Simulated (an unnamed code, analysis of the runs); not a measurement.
# Scatterers in a linear Nb chain, part 3 of 4

Wanted: T(E), conductance and thermopower of the chain with each of a few defects.

unnamed code; DFT PBE, plane waves, PAW; relaxation of a chain's period (the session's first sound run).

So far, channels at the energy nearest the Fermi level, one spin: step 3 (the wire at its relaxed period) 6.

**5. Transmission between the leads, 13 atoms, defect H set into the chain**

This step: DFT PBE, plane waves, PAW; transmission of a junction in a chain (unnamed code).

The cell is now read as a scatterer between two semi-infinite leads, named by two sites one period apart. The scattering states in its self-consistent potential are matched to the leads' states at each energy. One point across is taken, as for a wire in vacuum.

Input file input.yaml:

```yaml
crystal:
  lattice:
    - [7.5, 0.0, 0.0]
    - [0.0, 7.5, 0.0]
    - [0.0, 0.0, 28.2521327604]
  atoms:
    - { symbol: Nb, position: [0.5, 0.5, 0.0] }
    - { symbol: Nb, position: [0.5, 0.5, 0.081402506] }
    - { symbol: Nb, position: [0.5, 0.5, 0.162805011] }
    - { symbol: Nb, position: [0.5, 0.5, 0.244207517] }
    - { symbol: Nb, position: [0.5, 0.5, 0.316901308] }
    - { symbol: Nb, position: [0.5, 0.5, 0.4067794332] }
    - { symbol: Nb, position: [0.5, 0.5, 0.4772151831] }
    - { symbol: Nb, position: [0.5, 0.5, 0.5990680748] }
    - { symbol: Nb, position: [0.5, 0.5, 0.6698738543] }
    - { symbol: Nb, position: [0.5, 0.5, 0.755792483] }
    - { symbol: Nb, position: [0.5, 0.5, 0.837194989] }
    - { symbol: Nb, position: [0.5, 0.5, 0.918597494] }
    - { symbol: H, position: [0.5, 0.5, 0.5381495815] }
kpoints:
  mp_grid: { grid: [1, 1, 5] }
scf:
  occupations: { method: fermi_dirac, width: 0.05 }
hamiltonian:
  xc: pbe
output:
  transmission:
    e_range: [-2, 2]
    de: 0.035
    kmesh: [1, 1]
    reduced_basis: true
    leads: [[11, 0]]
  dos: { projected: true, e_range: [-4, 3] }
  write_potential: true
  write_density: true
  volumetric_format: npy
  elf: true
```

Run with:

```bash
> dft run input.yaml --threads 4 --pin off --max-ram 8192MiB --backend cpu --events-out ev --progress --plain --runs-dir out
```

Numbers of over 12 decimals in the logs are rounded to 6 here.

The program printed:

```text
[...]
Crystal: 13 atoms, lattice volume = 1589.182 Å³
Basis set: ecut = 420 eV, 31095 PW (Γ)
Bands: 95, of which v1, the nominal top of the filled ones, is band 79 counted from 1 (78 counted from 0)
Symmetry: 8 space group operations
[...]
k-points: 3 of 5 (time reversal used)
[...]
SCF iter   1: F=—  HF=-54597.831688 eV  |F-HF|=—  |Δ(HF+E_count)|=         —  Δρ=3.22e-2  dr2=3.56e2  ethr=1.77e-3  ⟨swp⟩=14.7  Hψ=1397  notcnv=0
[...]
SCF iter  18: F=-54591.635219 eV  HF=-54591.635219 eV  |F-HF|=3.54e-8  |Δ(HF+E_count)|=   1.79e-9  Δρ=8.65e-7  dr2=4.20e-8  ethr=6.37e-11  ⟨swp⟩=36.3  Hψ=999  notcnv=0
SCF 1 converged in 18 iterations: F = -54591.635219 eV  dr2 = 4.20e-8
[...]
transmission: 35 of 210 steps passed
transmission: 70 of 210 steps passed
[...]
transmission: 210 of 210 steps passed
WARN: The output density's exchange-correlation potential varies sharply where the density is thin. Do not read a vacuum level from v_tot or v_xc, or from such a field of the output density. On a cell that repeats whose density bears no net charge and no dipole along the vacuum's axis use v_es (v_loc + v_h of the components); under efield.dipole_correction with no amplitude use v_es + v_field, which holds any externa [...]
SCF converged after 18 iterations
Free energy (F): -54591.635219 eV
[...]
Internal energy: -54591.374983 eV  (E = F + TS)
E sigma→0 (E₀):  -54591.505101 eV
Entropy (-TS):   -0.260237 eV (-20.018 meV/atom)
Fermi energy:    -0.977035 eV
[...]
--- Band table (eV) ---
  k-point 0: bands = [... 75 lower, -1.1827, -1.0762, -1.0402, -0.9973, -0.9267, -0.8864, -0.7439, -0.7439, ... 12 higher]
  k-point 1: bands = [... 75 lower, -1.1727, -1.0600, -1.0523, -1.0153, -0.9100, -0.8713, -0.7162, -0.7162, ... 12 higher]
  k-point 2: bands = [... 75 lower, -1.1543, -1.0905, -1.0427, -0.9565, -0.8880, -0.8511, -0.6824, -0.6708, ... 12 higher]
--- Transmission ---
  basis      : 497 plane waves across, 35 finite elements along
  points     : 1, standing for a mesh of 1 x 1
[...]
crystal 0  : Nb1, at the sites [11, 0], period 2.2998 Å, over 16.10 Å; its Hamiltonian steps by up to 32.1 meV: too much for a lead, lay more layers or, if its atoms are ordered, name the step of that order
[...]
filled         : 22.2 meV under the level at which it is neutral
    channels       : 6.000000e0 a spin
[...]
junction   : crystal 0 to crystal 0, 0.45 to 26.40 Å
    transmission   : 7.366317e-1 a spin
    error estimate : 3.437378e-4 a spin from the reduction of the transverse basis, at the most 2.518080e-3 at 1.885000 eV
    conductance    : 9.3709e13 S/m² at 300 K (9.2716e13 on every other energy)
    error estimate : 1.1 % from the energy spacing and 0.0 % from band edges of the leads and from resonances (wavevectors taken as independent; lower de), 0.0 % from the reduction of the transverse basis, 35.0 % from the steps of its leads' Hamiltonians or their offsets (lay more layers), 12.1 % from the distance to neutral
    resistance     : 9.4613e-3 Ω µm² beyond half of each lead's own
```

Run time: 40 s. Hardware: 4 threads of Intel Xeon Platinum 8375C at 2.90GHz (Ice Lake), shared host; peak memory 2.3 GiB; 2.5 min of CPU time.

This step gave:

| Item | Value |
| --- | --- |
| energy at zero smearing | -54591.5051 eV |
| transmission at the energy nearest the Fermi level, one spin | 0.7366 |
| step of the lead's Hamiltonian | 32.1 meV |
| conductance of the junction | 0.6803 G₀ |

Transmission, one spin against energy, zero at the Fermi level:

```tsv
energy (eV)	transmission, one spin
-2.000	0.991
-1.895	1.00
-1.790	0.771
-1.685	0.562
-1.615	0.422
-1.510	0.163
-1.405	0.500
-1.300	0.556
-1.195	0.449
-1.090	0.342
-0.985	0.289
-0.915	0.271
-0.810	0.259
-0.705	0.256
-0.600	0.253
-0.495	0.250
-0.390	0.266
-0.285	0.365
-0.215	0.498
-0.110	0.791
-0.075	0.878
-0.005	0.737
0.100	0.328
0.205	0.240
0.310	0.217
0.415	0.209
0.485	0.208
0.590	0.209
0.695	0.216
0.800	0.227
0.905	0.244
1.010	0.269
1.115	0.308
1.185	0.345
1.290	0.426
1.395	0.561
1.500	0.782
1.605	1.12
1.710	1.52
1.815	1.88
1.885	2.12
```

Table of open channels of the lead, one spin by energy, zero at the Fermi level:

energy (eV), open channels of the lead, one spin and a bar from the least value:
```
   -2.000       3.00 
   -1.895       3.00 
   -1.790       3.00 
   -1.685       3.00 
   -1.615       3.00 
   -1.510       3.00 
   -1.405       4.00 ##########
   -1.300       4.00 ##########
   -1.195       4.00 ##########
   -1.090       4.00 ##########
   -0.985       4.00 ##########
   -0.915       4.00 ##########
   -0.810       4.00 ##########
   -0.705       4.00 ##########
   -0.600       4.00 ##########
   -0.495       4.00 ##########
   -0.390       5.00 ####################
   -0.285       6.00 ##############################
   -0.215       6.00 ##############################
   -0.110       6.00 ##############################
   -0.005       6.00 ##############################
    0.100       6.00 ##############################
    0.205       6.00 ##############################
    0.310       6.00 ##############################
    0.415       6.00 ##############################
    0.485       6.00 ##############################
    0.590       6.00 ##############################
    0.695       6.00 ##############################
    0.800       6.00 ##############################
    0.905       6.00 ##############################
    1.010       6.00 ##############################
    1.115       6.00 ##############################
    1.185       6.00 ##############################
    1.290       6.00 ##############################
    1.395       6.00 ##############################
    1.500       6.00 ##############################
    1.605       6.00 ##############################
    1.710       6.00 ##############################
    1.815       6.00 ##############################
    1.885       6.00 ##############################
```

Projected DOS an atom over height of the atomic layer and energy from the Fermi level. Layers: Nb Nb Nb Nb Nb Nb Nb H Nb Nb Nb Nb Nb (hydrogen named only where alone); broadened by a Gaussian of 0.15 eV, since few k-points sample the long cell.

Ten even steps from '_' (0.00 states/eV) to '@' (4.53 states/eV), each cell a mean:
```
==%%::----....__::..--%%::
==##----==..::__--::==%%::
--::==__::______..__==::--
::..==__::______..__==..--
++==%%..**..::__==__@@::##
++++**--++==**__**--##++++
++++++====##%%__####++++++
**++%%**##==--__++++%%++##
====##--++....__::..**--++
::::....::....__....::::..
::::..::::--::__....::::..
==++::==----==__------++--
--==::--::----__----::==::
....::..__++++__::::__..::
::........----__::--....::
--::..::::::::__--++------
::..::====::..__--======--
::--==**==..______....::::
....::....____________....
__________________________
__________________________
__________________________
```
Columns: height of the atomic layer (Å) from 0 to 26.0 (not evenly spaced); rows upwards: energy from the Fermi level (eV) from -3.98 to 1.47.

Valence density in the ca plane at fractional y = 0.500, with atoms of Nb and H within 0.2 Å of it. It is the smooth field of the valence electrons, not physical close to the nuclei.

Ten even steps from '0' (0.0 e/Å³) to '9' (5.0 e/Å³), each cell a mean:
```
00000000000000000000000000000000000000000000
00000000000000000000000000000000000000000000
00000000000000000000000000000000000000000000
00000000000000000000000000000000000000000000
00000000000000000000000000000000000000000000
00000000000000000000000000000000000000000000
00000000000000000000000000000000000000000000
12211012210001221012210000001221012210001221
37852258741015874237851011026873247851025873
69984389962128996369983122139995379982138996
59973279951027995259972111138994269972127995
24531135420013542124531000013542124531013542
00100001000000110001100000000110001100000100
00000000000000000000000000000000000000000000
00000000000000000000000000000000000000000000
00000000000000000000000000000000000000000000
00000000000000000000000000000000000000000000
00000000000000000000000000000000000000000000
00000000000000000000000000000000000000000000
00000000000000000000000000000000000000000000
```
Columns run along c (16.0 Å, from fractional 0.22 to 0.79 of the cell), rows up along a (7.5 Å). Atoms in or near the plane, at fractional coordinates: Nb at (0.24, 0.50), Nb at (0.32, 0.50), Nb at (0.41, 0.50), Nb at (0.48, 0.50), Nb at (0.60, 0.50), Nb at (0.67, 0.50), Nb at (0.76, 0.50), H at (0.54, 0.50).

Electrostatic potential energy in the ca plane at fractional y = 0.500, with atoms of Nb and H within 0.2 Å of it. With pseudopotentials it is smooth inside the atoms' cores, unlike the true potential.

Ten even steps from '0' (-78 eV) to '9' (3 eV), each cell a mean:
```
99999999999999999999999999999999999999999999
99999999999999999999999999999999999999999999
99999999999999999999999999999999999999999999
99999999999999999999999999999999999999999999
99999999999999999999999999999999999999999999
99999999999999999999999999999999999999999999
98899998899999889998889999998889998899998889
76578875678987667886578999986568876678987567
52136731147873115751137888863125741137863115
30015510027861002530015745850003520016851003
40015620037862003640026867851004630026861004
64357853468985346864357999975347864358875346
88789987789998788988789999988788988789998788
99999999999999999999999999999999999999999999
99999999999999999999999999999999999999999999
99999999999999999999999999999999999999999999
99999999999999999999999999999999999999999999
99999999999999999999999999999999999999999999
99999999999999999999999999999999999999999999
99999999999999999999999999999999999999999999
```
Columns run along c (16.0 Å, from fractional 0.22 to 0.79 of the cell; values clipped at the 3rd and 97th percentile), rows up along a (7.5 Å). Atoms in or near the plane, at fractional coordinates: Nb at (0.24, 0.50), Nb at (0.32, 0.50), Nb at (0.41, 0.50), Nb at (0.48, 0.50), Nb at (0.60, 0.50), Nb at (0.67, 0.50), Nb at (0.76, 0.50), H at (0.54, 0.50).

ELF in the ca plane at fractional y = 0.500, with atoms of Nb and H within 0.2 Å of it. It is the smooth field of the valence electrons, not physical close to the nuclei.

Values, 11 rows by 16 columns, each cell a mean:
```
0.09 0.15 0.19 0.12 0.09 0.21 0.29 0.28 0.03 0.02 0.24 0.28 0.20 0.09 0.12 0.16
0.15 0.29 0.27 0.16 0.15 0.25 0.42 0.22 0.04 0.04 0.17 0.39 0.26 0.15 0.17 0.24
0.19 0.40 0.32 0.22 0.24 0.26 0.52 0.20 0.09 0.09 0.16 0.47 0.29 0.23 0.24 0.27
0.20 0.34 0.27 0.21 0.26 0.24 0.43 0.21 0.20 0.24 0.19 0.39 0.26 0.24 0.24 0.23
0.61 0.48 0.58 0.50 0.42 0.64 0.46 0.65 0.50 0.56 0.62 0.47 0.61 0.46 0.49 0.60
0.53 0.51 0.52 0.55 0.47 0.51 0.51 0.52 0.64 0.69 0.52 0.51 0.51 0.51 0.54 0.53
0.50 0.42 0.49 0.41 0.36 0.55 0.42 0.56 0.40 0.47 0.52 0.42 0.52 0.39 0.40 0.50
0.17 0.36 0.27 0.20 0.26 0.21 0.47 0.17 0.15 0.17 0.14 0.42 0.25 0.24 0.24 0.21
0.18 0.38 0.33 0.21 0.22 0.27 0.51 0.21 0.07 0.07 0.17 0.46 0.30 0.22 0.23 0.28
0.13 0.24 0.24 0.14 0.13 0.24 0.38 0.22 0.04 0.03 0.18 0.35 0.24 0.13 0.14 0.22
0.08 0.12 0.18 0.12 0.09 0.21 0.26 0.31 0.03 0.02 0.28 0.26 0.19 0.09 0.11 0.14
```
Columns run along c (16.0 Å, from fractional 0.22 to 0.79 of the cell), rows up along a (7.5 Å). Atoms in or near the plane, at fractional coordinates: Nb at (0.24, 0.50), Nb at (0.32, 0.50), Nb at (0.41, 0.50), Nb at (0.48, 0.50), Nb at (0.60, 0.50), Nb at (0.67, 0.50), Nb at (0.76, 0.50), H at (0.54, 0.50).

By hand: the program gives 9.3709 × 10^13 S/m² over the cell's cross-section of 56.25 Å² = 5.625 × 10^-19 m², so one cell conducts 5.271 × 10^-5 S. Divided by G0 = 2e²/h = 7.748 × 10^-5 S this is 0.680 G0, a resistance of 19.0 kΩ.

The conductance is 0.680 G₀, with 6 channels a spin open in the lead. The lead's Hamiltonian steps by 32.1 meV, which the program calls too much for a lead. The largest term of the program's error estimate is 35 %.

**6. Landauer integrals, 13 atoms**

This step: Landauer integrals over the computed T(E), interpolated linearly between its energies (analysis of the runs above).

Conductance and thermopower are moments of T(E) over the thermal window; sliding the window along E stands for a gate that leaves T(E) rigid.

This step gave:

| Property | Result |
| --- | --- |
| conductance at 300 K, interpolated from T(E) | 0.6777 G₀ |
| thermopower at 300 K | 32.91 μV/K |
| Lorenz number over L0 | 0.8429 |

T(E) held rigid; rough near sharp steps of T(E). Conductance at 300 K against shift of the leads' level:

```tsv
shift of the leads' level (eV)	conductance at 300 K (G₀)
-1.65	0.487
-1.55	0.273
-1.45	0.443
-1.40	0.501
-1.30	0.536
-1.20	0.456
-1.10	0.356
-1.05	0.322
-0.95	0.281
-0.85	0.264
-0.75	0.257
-0.65	0.254
-0.60	0.253
-0.50	0.252
-0.40	0.273
-0.30	0.358
-0.20	0.544
-0.15	0.668
-0.05	0.796
0.05	0.499
0.15	0.287
0.20	0.249
0.30	0.220
0.40	0.210
0.50	0.208
0.60	0.210
0.65	0.213
0.75	0.221
0.85	0.235
0.95	0.255
1.05	0.284
1.10	0.304
1.20	0.358
1.30	0.443
1.40	0.579
1.45	0.675
1.55	0.941
1.65	1.29
```

T(E) held rigid; rough near sharp steps of T(E). Thermopower at 300 K against shift of the leads' level:

shift of the leads' level (eV), thermopower at 300 K (μV/K) and a bar from the least value:
```
     -1.6       43.4 ##############################
     -1.4      -12.3 #######
     -1.2       17.0 ###################
     -1.0        9.9 ################
     -0.8        1.9 #############
     -0.6        0.7 #############
     -0.4      -12.5 #######
     -0.2      -30.8 
      0.0       32.9 ##########################
      0.2       16.5 ###################
      0.4        1.9 #############
      0.6       -1.5 ############
      0.8       -4.3 ###########
      1.0       -8.0 #########
      1.2      -13.8 #######
      1.4      -21.8 ####
      1.6      -23.2 ###
```

The two levels move by half the bias each and T(E) is held rigid. Current from the zero-bias T(E) against bias:

```tsv
bias (V)	current from the zero-bias T(E) (μA)
0.000	0
0.100	5.17
0.200	9.90
0.300	14.0
0.400	17.3
0.500	20.2
0.600	22.6
0.700	24.7
0.800	26.6
0.900	28.4
1.000	30.2
1.100	32.0
1.200	33.8
1.300	35.6
1.400	37.4
1.500	39.3
1.600	41.1
1.700	43.0
1.800	45.0
1.900	47.0
2.000	49.2
```

By hand, Mott's formula: S = −(π²k²T/3e) d ln T/dE, and π²k²T/3e = 7.33 μV/K × eV at 300 K. The computed T is 0.878 at -0.075 eV and 0.410 at +0.065 eV, so d ln T/dE ≈ -5.44 per eV and S ≈ 39.9 μV/K, against 32.9 from the integrals.

The thermopower is 32.9 μV/K. The Lorenz ratio is 0.84, where the Wiedemann-Franz law gives 1. Moving the level by up to 0.1 eV either way gives -13 to 47 μV/K.

(Continued in part 4 of 4.)

[Logs are printed without paths, hosts, clocks, repeated set-up lines and the standing remarks that a program may print on its own settings, such as how far it seeks lower states.]

[Hosts, paths, dates, database ids (printed as entryN), source tags and the programs' standing remarks are cut or masked in the printed files.]
